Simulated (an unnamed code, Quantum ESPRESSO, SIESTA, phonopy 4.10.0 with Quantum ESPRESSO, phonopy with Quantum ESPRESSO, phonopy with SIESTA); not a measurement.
# KSrH3 (Pm-3m): what a setting does to phonons from forces

Which setting is enough for the force constants of KSrH3 (Pm-3m)?

Main program and level: Quantum ESPRESSO 7.5; DFT LDA, plane waves, GBRV ultrasoft pseudopotentials (first level).

The structure was built from a prototype and need not be the compound's stable phase.

### Step 1. The starting structure

The structure is cubic, space group Pm-3m (No. 221). The conventional cell has a = 4.959 Å, b = 4.959 Å, c = 4.959 Å, α = 90.00°, β = 90.00°, γ = 90.00°. Nearest to K lie 12 H at 3.51 Å. Nearest to Sr lie 6 H at 2.48 Å. Nearest to H lie 2 Sr at 2.48 Å. Farther neighbours are not listed.

Structure file:

```cif
data_structure
_symmetry_space_group_name_H-M 'Pm-3m'
_symmetry_Int_Tables_number 221
_cell_length_a 4.9588
_cell_length_b 4.9588
_cell_length_c 4.9588
_cell_angle_alpha 90.000
_cell_angle_beta 90.000
_cell_angle_gamma 90.000
_cell_volume 121.94
loop_
_atom_site_label
_atom_site_type_symbol
_atom_site_symmetry_multiplicity
_atom_site_Wyckoff_symbol
_atom_site_fract_x
_atom_site_fract_y
_atom_site_fract_z
_atom_site_occupancy
K1 K 1 a 0.00000 0.00000 0.00000 1
Sr1 Sr 1 b 0.50000 0.50000 0.50000 1
H1 H 3 c 0.50000 0.50000 0.00000 1
```

### Step 2. A first look

A cheap run with smearing and empty bands tells whether the crystal has a gap, which sets the smearing width and the k meshes later on.

This step: DFT LDA, scalar-relativistic, plane waves, PAW; PAW set soft_1 (unnamed code).

The input, input.yaml:

```yaml
crystal:
  lattice:
    - [4.9588, 0.0, 0.0]
    - [0.0, 4.9588, 0.0]
    - [0.0, 0.0, 4.9588]
  atoms:
    - { symbol: K, position: [0.0, 0.0, 0.0] }
    - { symbol: Sr, position: [0.5, 0.5, 0.5] }
    - { symbol: H, position: [0.5, 0.5, 0.0] }
    - { symbol: H, position: [0.5, 0.0, 0.5] }
    - { symbol: H, position: [0.0, 0.5, 0.5] }
kpoints:
  mp_grid: { grid: [4, 4, 4] }
hamiltonian:
  xc: lda
  pseudopotentials: { kind: paw, paw: { folder: soft_1 }, xc_functional: pbe }
scf:
  occupations: { method: gaussian, width: 0.1 }
output:
  forces: true
  stress: true
  eigenvalues: true
```

Run with:

```sh
dft run input.yaml --threads 4 --pin off --max-ram 9216MiB --backend cpu --events-out ev --progress --plain --runs-dir out
```

Numbers of over 12 decimals in the logs are rounded to 6 here.

Log:

```text
Engine: dft, aarch64-unknown-linux-gnu
Pseudopotentials: kind: paw
Pseudopotential: K, paw, valence charge 9, recommended cutoff 420 eV (normal), soft_1/K.paw
Pseudopotential: Sr, paw, valence charge 10, recommended cutoff 420 eV (normal), soft_1/Sr.paw
Pseudopotential: H, paw, valence charge 1, recommended cutoff 420 eV (normal), soft_1/H.paw
Functional definition: SPW92
  exchange = slater_x
  correlation = pw_c
Crystal: 5 atoms, lattice volume = 121.935 Å³
Basis set: ecut = 420 eV, 2373 PW (Γ)
Bands: 16, of which v1, the nominal top of the filled ones, is band 11 counted from 1 (10 counted from 0)
Symmetry: 48 space group operations
Space group: Pm-3m (ITA 221), of the structure as read, at distance tolerance 5.0e-5 Å
k-points: 10 of 64
Non-local potential: K, projectors of the file, l = 0: 3, l = 1: 2, l = 2: 2
Non-local potential: Sr, projectors of the file, l = 0: 3, l = 1: 2, l = 2: 2
[...]
Σ components = -4988.764702   (vs F -4988.764702, Δ=0.00e0)
--- Forces (eV/Å), atoms counted from 1 ---
  atom   1  K     -0.00000000     0.00000000     0.00000000
  atom   2  Sr    -0.00000000     0.00000000    -0.00000000
  atom   3  H     -0.00000000    -0.00000000     0.00000000
  atom   4  H     -0.00000000    -0.00000000    -0.00000000
  atom   5  H      0.00000000    -0.00000000    -0.00000000
  max |Σ_I F_I| component: 1.76e-30 eV/Å
--- Stress (GPa, compression-positive) ---
       -3.191756       0.000000       0.000000
       -0.000000      -3.191756      -0.000000
        0.000000       0.000000      -3.191756
  P = ⅓ Tr σ = -3.1918 GPa (-31.918 kbar)
--- Band table (eV; the first three rows and the last of 10) ---
  k-point 0: bands = [... 7 lower, -12.3270, -1.6860, 0.2733, 0.2733, 6.6787, 6.6787, 6.6787, 6.8971]
  k-point 1: bands = [... 7 lower, -12.3269, -1.3392, 0.3281, 0.3450, 5.5479, 6.1188, 6.1188, 6.6826]
  k-point 2: bands = [... 7 lower, -12.3267, -0.8615, 0.2317, 0.4216, 5.4717, 5.8015, 5.8015, 6.1590]
  k-point 9: bands = [... 7 lower, -12.3451, 0.7514, 0.7514, 0.7514, 4.1207, 4.1207, 4.1207, 5.7914]
[key lines of the parts left out:]
SCF converged after 7 iterations
Free energy (F): -4988.764702 eV
Fermi energy:    1.992269 eV
```

Elapsed: 0.61 s, on 4 threads of Arm Neoverse V1, shared host; peak memory 0.32 GiB.

Worked out from the results:

| Quantity | Value |
| --- | --- |
| pressure | -3.192 GPa |
| gap on the k-mesh | 2.482 eV |
| volume per atom | 24.39 Å³ |

A gap of 2.5 eV opens on this mesh, so the crystal is taken as an insulator; the start stands at -3.2 GPa.

### Step 3. The level's own cell, Quantum ESPRESSO LDA

A level has its own equilibrium cell, which is sought here; levels that aren't relaxed below take the first one's cell. Plane waves with GBRV ultrasoft potentials: the basis doesn't move with the atoms and converges with the cutoff.

This step: DFT LDA, plane waves, GBRV ultrasoft pseudopotentials (Quantum ESPRESSO 7.5).

The input, relax.py:

```python
import os
import numpy as np
from ase.io import read, write
from ase.calculators.espresso import Espresso, EspressoProfile
from ase.constraints import FixSymmetry
from ase.optimize import BFGS
from ase.filters import FrechetCellFilter

def calculator(label):
    return Espresso(profile=EspressoProfile(command='mpirun -n 4 pw.x -nk 4', pseudo_dir=os.path.abspath('pseudo')), directory=label,
                    pseudopotentials={'K': 'K.upf', 'Sr': 'Sr.upf', 'H': 'H.upf'}, kpts=(6, 6, 6),
                    input_data=dict(ecutwfc=54.0, ecutrho=324.0, occupations='smearing', smearing='gaussian', degauss=0.002, conv_thr=1e-10,
                                    mixing_beta=0.7, electron_maxstep=200, tprnfor=True, tstress=True, disk_io='none'))

atoms = read('POSCAR')
atoms.set_constraint(FixSymmetry(atoms, symprec=1e-3))
atoms.calc = calculator('relax')
opt = BFGS(FrechetCellFilter(atoms), trajectory='relax.traj')
if not opt.run(fmax=0.002, steps=80):
    raise RuntimeError('relaxation not converged')
print('cell', atoms.cell.cellpar().round(4), 'volume per atom', round(atoms.get_volume() / len(atoms), 4))
```

The input, POSCAR:

```
K  Sr H 
 1.0000000000000000
     4.9588000000000001    0.0000000000000000    0.0000000000000000
     0.0000000000000000    4.9588000000000001    0.0000000000000000
     0.0000000000000000    0.0000000000000000    4.9588000000000001
 K   Sr  H  
   1   1   3
Direct
  0.0000000000000000  0.0000000000000000  0.0000000000000000
  0.5000000000000000  0.5000000000000000  0.5000000000000000
  0.5000000000000000  0.5000000000000000  0.0000000000000000
  0.5000000000000000  0.0000000000000000  0.5000000000000000
  0.0000000000000000  0.5000000000000000  0.5000000000000000
```

Run with:

```sh
python relax.py
```

Log:

```text
[clock times left out]
Step          Energy          fmax
BFGS:    0    -1778.472937        0.488911
BFGS:    1    -1778.483071        0.480200
BFGS:    2    -1778.688094        0.197247
BFGS:    3    -1778.721334        0.040544
BFGS:    4    -1778.722889        0.002546
BFGS:    5    -1778.722892        0.000074
cell [ 4.6476  4.6476  4.6476 90.     90.     90.    ] volume per atom 20.0781
```

Hardware: 4 MPI ranks.

Step by step:

```csv
step,energy less that of the first step (eV),volume (Å³)
1,0.0000,121.94
2,-0.0101,121.43
3,-0.2152,107.69
4,-0.2484,99.05
5,-0.2500,100.48
6,-0.2500,100.39
```

```csv
"conventional cell, symmetrised",before,after,change
a (Å),4.959,4.648,-6.3 %
b (Å),4.959,4.648,-6.3 %
c (Å),4.959,4.648,-6.3 %
volume (Å³/atom),24.39,20.08,-17.7 %
```

Final coordinates:

```cif
data_structure
_symmetry_space_group_name_H-M 'P 1'
_symmetry_Int_Tables_number 1
_cell_length_a 4.6476
_cell_length_b 4.6476
_cell_length_c 4.6476
_cell_angle_alpha 90.000
_cell_angle_beta 90.000
_cell_angle_gamma 90.000
_cell_volume 100.39
loop_
_atom_site_label
_atom_site_type_symbol
_atom_site_fract_x
_atom_site_fract_y
_atom_site_fract_z
_atom_site_occupancy
K1 K 0.00000 0.00000 0.00000 1
Sr2 Sr 0.50000 0.50000 0.50000 1
H3 H 0.50000 0.50000 0.00000 1
H4 H 0.50000 0.00000 0.50000 1
H5 H 0.00000 0.50000 0.50000 1
```

Numbers from this step:

```yaml
volume_per_atom: 20.08 Å³
```

The cutoff is raised for this step, since the stress converges more slowly than the forces and a low one would shrink the cell.

### Step 4. Displaced cells, Quantum ESPRESSO LDA (own cell)

At the zone centre all cells move alike, so single atoms of the unit cell are moved, by 0.02 Å along the few directions that symmetry leaves unlike. A plane-wave run of another program serves as the yardstick of the series.

The input, forces.py:

```python
import os
import numpy as np
from ase.io import read, write
from ase.calculators.espresso import Espresso, EspressoProfile
from glob import glob

def calculator(label):
    return Espresso(profile=EspressoProfile(command='mpirun -n 4 pw.x -nk 4', pseudo_dir=os.path.abspath('pseudo')), directory=label,
                    pseudopotentials={'K': 'K.upf', 'Sr': 'Sr.upf', 'H': 'H.upf'}, kpts=(6, 6, 6),
                    input_data=dict(ecutwfc=40.0, ecutrho=240.0, occupations='smearing', smearing='gaussian', degauss=0.002, conv_thr=1e-10,
                                    mixing_beta=0.7, electron_maxstep=200, tprnfor=True, tstress=False, disk_io='none'))

forces = []
for name in sorted(glob('POSCAR-*')):
    atoms = read(name, format='vasp')
    atoms.calc = calculator(name.replace('POSCAR', 'disp'))
    forces.append(atoms.get_forces())
    print(name, 'energy', round(atoms.get_potential_energy(), 6), 'eV  largest force', round(float(abs(forces[-1]).max()), 5), 'eV/A', flush=True)
np.save('forces.npy', np.array(forces))
```

The input, POSCAR:

```
K  Sr H 
 1.0000000000000000
     4.6476237999999999    0.0000000000000000    0.0000000000000000
     0.0000000000000000    4.6476237999999999    0.0000000000000000
     0.0000000000000000    0.0000000000000000    4.6476237999999999
 K   Sr  H  
   1   1   3
Direct
  0.0000000000000000  0.0000000000000000  0.0000000000000000
  0.5000000000000000  0.5000000000000000  0.5000000000000000
  0.5000000000000000  0.5000000000000000  0.0000000000000000
  0.5000000000000000  0.0000000000000000  0.5000000000000000
  0.0000000000000000  0.5000000000000000  0.5000000000000000
```

The input, displace.py:

```python
import phonopy
from phonopy.interface.calculator import read_crystal_structure, write_supercells_with_displacements

cell, info = read_crystal_structure('POSCAR', interface_mode='vasp')
ph = phonopy.Phonopy(cell, supercell_matrix=[1, 1, 1], primitive_matrix='P')
ph.generate_displacements(distance=0.02)
write_supercells_with_displacements('vasp', ph.supercell, ph.supercells_with_displacements)
ph.save('phonopy_disp.yaml')
print(len(ph.supercells_with_displacements), 'displaced supercells of', len(ph.supercell), 'atoms')
```

Run with:

```sh
python displace.py
python forces.py
```

Log:

```text
POSCAR-001 energy -1778.690506 eV  largest force 0.0166 eV/A
POSCAR-002 energy -1778.689239 eV  largest force 0.12449 eV/A
POSCAR-003 energy -1778.689989 eV  largest force 0.07722 eV/A
```

Hardware: 4 MPI ranks.

The largest force components lie between 0.017 and 0.12 eV/Å. The forces are taken at 40 Ry, well under the cutoff of the relaxation, so they carry a larger basis error.

### Step 5. From forces to phonons, Quantum ESPRESSO LDA (own cell)

Forces over shifts give the constants, symmetry fills in the rest, and the drift of the forces is removed so that the acoustic modes vanish at Γ.

The input, phonons.py:

```python
import numpy as np
import phonopy

ph = phonopy.load('phonopy_disp.yaml', produce_fc=False, is_nac=False)
f = np.load('forces.npy')
ph.forces = f - f.mean(axis=1, keepdims=True)
ph.produce_force_constants()
ph.symmetrize_force_constants()
ph.run_qpoints([[0, 0, 0]])
print('THz', np.round(ph.qpoints.frequencies[0], 3))
ph.set_irreps([0, 0, 0], degeneracy_tolerance=0.05)
ph.show_irreps()
```

Run with:

```sh
python phonons.py
```

Log:

```text
THz [-7.315 -7.315 -7.315 -4.709 -4.709 -4.709 -0.    -0.     0.     5.35
  5.35   5.35  36.598 36.598 36.598]

-------------------------------
  Irreducible representations
-------------------------------
q-point: [0. 0. 0.]
Point group: m-3m
Point group at q-point: m-3m

Original rotation matrices:

     1         2         3         4         5         6
 --------  --------  --------  --------  --------  --------
  1  0  0  -1  0  0   0 -1  0   0  1  0  -1  0  0   1  0  0
  0  1  0   0 -1  0   1  0  0  -1  0  0   0 -1  0   0  1  0
  0  0  1   0  0 -1   0  0  1   0  0 -1   0  0  1   0  0 -1

     7         8         9        10        11        12
 --------  --------  --------  --------  --------  --------
  0  1  0   0 -1  0   1  0  0  -1  0  0   0 -1  0   0  1  0
 -1  0  0   1  0  0   0 -1  0   0  1  0  -1  0  0   1  0  0
  0  0  1   0  0 -1   0  0 -1   0  0  1   0  0 -1   0  0  1

    13        14        15        16        17        18
 --------  --------  --------  --------  --------  --------
 -1  0  0   1  0  0   0  1  0   0 -1  0   0  0  1   0  0 -1
  0  1  0   0 -1  0   1  0  0  -1  0  0   1  0  0  -1  0  0
  0  0 -1   0  0  1   0  0 -1   0  0  1   0  1  0   0 -1  0

    19        20        21        22        23        24
 --------  --------  --------  --------  --------  --------
  0  0  1   0  0 -1   0  0  1   0  0 -1   0  0  1   0  0 -1
  0 -1  0   0  1  0  -1  0  0   1  0  0   0  1  0   0 -1  0
  1  0  0  -1  0  0   0 -1  0   0  1  0  -1  0  0   1  0  0

    25        26        27        28        29        30
 --------  --------  --------  --------  --------  --------
  0  0 -1   0  0  1   0  0 -1   0  0  1   0  0 -1   0  0  1
  1  0  0  -1  0  0   0 -1  0   0  1  0  -1  0  0   1  0  0
  0 -1  0   0  1  0  -1  0  0   1  0  0   0  1  0   0 -1  0

    31        32        33        34        35        36
 --------  --------  --------  --------  --------  --------
  0  0 -1   0  0  1   0  1  0   0 -1  0   1  0  0  -1  0  0
[...]
37        38        39        40        41        42
 --------  --------  --------  --------  --------  --------
[...]
43        44        45        46        47        48
 --------  --------  --------  --------  --------  --------
[...]
Transformation matrix:

 1.000  0.000  0.000
 0.000  1.000  0.000
 0.000  0.000  1.000

Rotation matrices after transformation matrix:

     E         i        C4        S4       C4^2       sgh
 --------  --------  --------  --------  --------  --------
[...]
C4        S4       C4^2       sgh       C2        sgd
 --------  --------  --------  --------  --------  --------
[...]
C4^2       sgh       C2        sgd       C3        S6
 --------  --------  --------  --------  --------  --------
[...]
C2        sgd       C3        S6        C4        S4
 --------  --------  --------  --------  --------  --------
[...]
C3        S6        C2        sgd       C3        S6
 --------  --------  --------  --------  --------  --------
[...]
C4        S4        C3        S6        C4        S4
 --------  --------  --------  --------  --------  --------
[...]
0  1  0   0 -1  0   0  0  1   0  0 -1   0  0  1   0  0 -1
  1  0  0  -1  0  0   1  0  0  -1  0  0   0 -1  0   0  1  0

    C3        S6        C2        sgd       C3        S6
 --------  --------  --------  --------  --------  --------
  0 -1  0   0  1  0  -1  0  0   1  0  0   0 -1  0   0  1  0
  0  0  1   0  0 -1   0  0  1   0  0 -1   0  0 -1   0  0  1
 -1  0  0   1  0  0   0  1  0   0 -1  0   1  0  0  -1  0  0

    C2        sgd       C3        S6        C4        S4
 --------  --------  --------  --------  --------  --------
 -1  0  0   1  0  0   0  1  0   0 -1  0   1  0  0  -1  0  0
  0  0 -1   0  0  1   0  0 -1   0  0  1   0  0 -1   0  0  1
  0 -1  0   0  1  0  -1  0  0   1  0  0   0  1  0   0 -1  0

Character table:

  1 (  -7.315): T2u
    ( 3,   0.0) ( 3, 180.0) ( 1, 180.0) ( 1,   0.0) ( 1, 180.0) ( 1,   0.0)
    ( 1, 180.0) ( 1,   0.0) ( 1, 180.0) ( 1,   0.0) ( 1,   0.0) ( 1, 180.0)
    ( 1, 180.0) ( 1,   0.0) ( 1,   0.0) ( 1, 180.0) ( 0,   0.0) ( 0,   0.0)
    ( 1,   0.0) ( 1, 180.0) ( 0,   0.0) ( 0,   0.0) ( 1, 180.0) ( 1,   0.0)
    ( 0,   0.0) ( 0,   0.0) ( 1,   0.0) ( 1, 180.0) ( 0,   0.0) ( 0,   0.0)
    ( 1, 180.0) ( 1,   0.0) ( 0,   0.0) ( 0,   0.0) ( 1, 180.0) ( 1,   0.0)
    ( 0,   0.0) ( 0,   0.0) ( 1,   0.0) ( 1, 180.0) ( 0,   0.0) ( 0,   0.0)
    ( 1,   0.0) ( 1, 180.0) ( 0,   0.0) ( 0,   0.0) ( 1, 180.0) ( 1,   0.0)

  4 (  -4.709): T1u
    ( 3,   0.0) ( 3, 180.0) ( 1,   0.0) ( 1, 180.0) ( 1, 180.0) ( 1,   0.0)
    ( 1,   0.0) ( 1, 180.0) ( 1, 180.0) ( 1,   0.0) ( 1, 180.0) ( 1,   0.0)
    ( 1, 180.0) ( 1,   0.0) ( 1, 180.0) ( 1,   0.0) ( 0,   0.0) ( 0,   0.0)
    ( 1, 180.0) ( 1,   0.0) ( 0,   0.0) ( 0,   0.0) ( 1,   0.0) ( 1, 180.0)
    ( 0,   0.0) ( 0,   0.0) ( 1, 180.0) ( 1,   0.0) ( 0,   0.0) ( 0,   0.0)
    ( 1,   0.0) ( 1, 180.0) ( 0,   0.0) ( 0,   0.0) ( 1,   0.0) ( 1, 180.0)
    ( 0,   0.0) ( 0,   0.0) ( 1, 180.0) ( 1,   0.0) ( 0,   0.0) ( 0,   0.0)
    ( 1, 180.0) ( 1,   0.0) ( 0,   0.0) ( 0,   0.0) ( 1,   0.0) ( 1, 180.0)

  7 (  -0.000): T1u
[...]
10 (   5.350): T1u
[...]
13 (  36.598): T1u
    ( 3,   0.0) ( 3, 180.0) ( 1,   0.0) ( 1, 180.0) ( 1, 180.0) ( 1,   0.0)
    ( 1,   0.0) ( 1, 180.0) ( 1, 180.0) ( 1,   0.0) ( 1, 180.0) ( 1,   0.0)
    ( 1, 180.0) ( 1,   0.0) ( 1, 180.0) ( 1,   0.0) ( 0,   0.0) ( 0,   0.0)
    ( 1, 180.0) ( 1,   0.0) ( 0,   0.0) ( 0,   0.0) ( 1,   0.0) ( 1, 180.0)
    ( 0,   0.0) ( 0,   0.0) ( 1, 180.0) ( 1,   0.0) ( 0,   0.0) ( 0,   0.0)
    ( 1,   0.0) ( 1, 180.0) ( 0,   0.0) ( 0,   0.0) ( 1,   0.0) ( 1, 180.0)
    ( 0,   0.0) ( 0,   0.0) ( 1, 180.0) ( 1,   0.0) ( 0,   0.0) ( 0,   0.0)
    ( 1, 180.0) ( 1,   0.0) ( 0,   0.0) ( 0,   0.0) ( 1,   0.0) ( 1, 180.0)
```

Worked out from the results:

* highest optical zone-centre mode (no LO-TO term): 1221 cm⁻¹
* lowest optical zone-centre mode: -244.0 cm⁻¹

No LO-TO term; unit eigenvectors of the mass-weighted matrix. Modes at Γ, with each element's share of the kinetic energy (negative means imaginary):

```csv
mode,frequency (cm⁻¹),symmetry,K %,Sr %,H %
1,-244.0,T2u,0,0,100
2,-244.0,T2u,0,0,100
3,-244.0,T2u,0,0,100
4,-157.1,T1u,36,8,55
5,-157.1,T1u,36,8,55
6,-157.1,T1u,36,8,55
7,0.0,T1u,30,68,2
8,0.0,T1u,30,68,2
9,0.0,T1u,30,68,2
10,178.4,T1u,33,23,43
11,178.4,T1u,33,23,43
12,178.4,T1u,33,23,43
13,1220.8,T1u,0,1,99
14,1220.8,T1u,0,1,99
15,1220.8,T1u,0,1,99
```

Displacements in mode 3 (-244.0 cm⁻¹), the largest set to 1:
```
K1   0.00  0.00  0.00
Sr2  0.00  0.00  0.00
H3  -0.04 -1.00  0.00
H4   0.04  0.00  0.12
H5   0.00  1.00 -0.12
```

Displacements in mode 15 (1220.8 cm⁻¹), the largest set to 1:
```
K1   0.00  0.00  0.00
Sr2  0.00  0.01 -0.01
H3   0.00  0.03  1.00
H4   0.00 -0.95 -0.03
H5   0.00  0.03 -0.03
```

The lowest optical mode at Γ is imaginary, 244i cm⁻¹.

### Step 6. Displaced cells, k mesh 8×8×8

Forces are sums over the zone, so the k mesh is scanned at a fixed cell. Strictly confined atomic orbitals (DZP) keep the basis small; forces then carry an error of the basis and a ripple from the real-space grid.

This step: DFT LDA, numerical atomic orbitals (DZP), PseudoDojo norm-conserving pseudopotentials converted to PSML (SIESTA 5.4.2).

The input, forces.py:

```python
import os
import numpy as np
from ase.io import read, write
from ase.units import Rydberg
from ase.calculators.siesta import Siesta
from ase.calculators.siesta.parameters import Species
from glob import glob

def calculator(label):
    return Siesta(label='siesta', directory=label, command='mpirun -n 4 siesta < PREFIX.fdf > PREFIX.out', xc='PW92', basis_set='DZP',
                  energy_shift=0.02 * Rydberg, mesh_cutoff=800 * Rydberg, spin='non-polarized', pseudo_path=os.path.abspath('pseudo'), symlink_pseudos=True,
                  species=[Species(symbol=e, basis_set='DZP', pseudopotential=e + '.psml') for e in ['K', 'Sr', 'H']],
                  fdf_arguments={'kgrid.MonkhorstPack': ['8 0 0 0.0', '0 8 0 0.0', '0 0 8 0.0'], 'SCF.DM.Tolerance': 1e-6, 'MaxSCFIterations': 200, 'SCF.MustConverge': True,
                                 'ElectronicTemperature': '0.01 eV', 'SCF.Mixer.Weight': 0.2, 'SCF.Mixer.History': 8, 'Diag.ParallelOverK': True,
                                 'Grid.CellSampling': ['0.5 0.5 0.0', '0.5 0.0 0.5', '0.0 0.5 0.5']})

forces = []
for name in sorted(glob('POSCAR-*')):
    atoms = read(name, format='vasp')
    atoms.calc = calculator(name.replace('POSCAR', 'disp'))
    forces.append(atoms.get_forces())
    print(name, 'energy', round(atoms.get_potential_energy(), 6), 'eV  largest force', round(float(abs(forces[-1]).max()), 5), 'eV/A', flush=True)
np.save('forces.npy', np.array(forces))
```

POSCAR is that of step 4.

displace.py is that of step 4.

Run with:

```sh
python displace.py
python forces.py
```

Log:

```text
POSCAR-001 energy -1791.428473 eV  largest force 0.02223 eV/A
POSCAR-002 energy -1791.426682 eV  largest force 0.18854 eV/A
POSCAR-003 energy -1791.427733 eV  largest force 0.1164 eV/A
```

The largest force components lie between 0.022 and 0.19 eV/Å.

(Part 1 of 3 ends here.)

[Host names and launcher messages were left out of these logs when they were recorded.]

[Logs are printed without paths, hosts, clocks, repeated set-up lines and the standing remarks that a program may print on its own settings, such as how far it seeks lower states.]

[Hosts, paths, dates, database ids (printed as entryN), source tags and the programs' standing remarks are cut or masked in the printed files.]
